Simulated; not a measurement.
Records of electronic-structure calculations.

```
! title: Sn2TeO (built on the sites of a database entry of SnO): the cell at rest
! method: DFT PBEsol, scalar-relativistic, plane waves, PAW
! program: unnamed code
! settings of one run: cutoff 420 eV, 12×12×12 k-mesh, Methfessel-Paxton occupations, smearing width 0.2 eV, PAW set soft 2
! cost: 4 runs, 2.1 min in all on 4 threads of Arm Neoverse V1, shared host (the runs of this entry)
! notes: The structure was built from a prototype and need not be the compound’s stable phase. Spin-orbit coupling is left out, which can matter for the heavy elements here. The starting cell was built on a prototype and not taken from a measurement, so the phase need not exist.
! space group after relaxation (within 0.01 Å): P-4m2
! lattice constant a: 4.655 Å
! lattice constant b: 4.655 Å
! lattice constant c: 4.497 Å
! volume per atom: 24.4 Å³
CELL_PARAMETERS angstrom
4.65460 0.00000 0.00000
0.00000 4.65460 0.00000
0.00000 0.00000 4.49743
ATOMIC_POSITIONS crystal
Sn 0.50000 0.00000 0.33288
Sn 0.00000 0.50000 0.66712
O 0.00000 0.00000 0.00000
Te 0.50000 0.50000 0.00000
```

[Logs are printed without paths, hosts, clocks, repeated set-up lines and the standing remarks that a program may print on its own settings, such as how far it seeks lower states.]

[Hosts, paths, dates, database ids (printed as entryN), source tags and the programs' standing remarks are cut or masked in the printed files.]
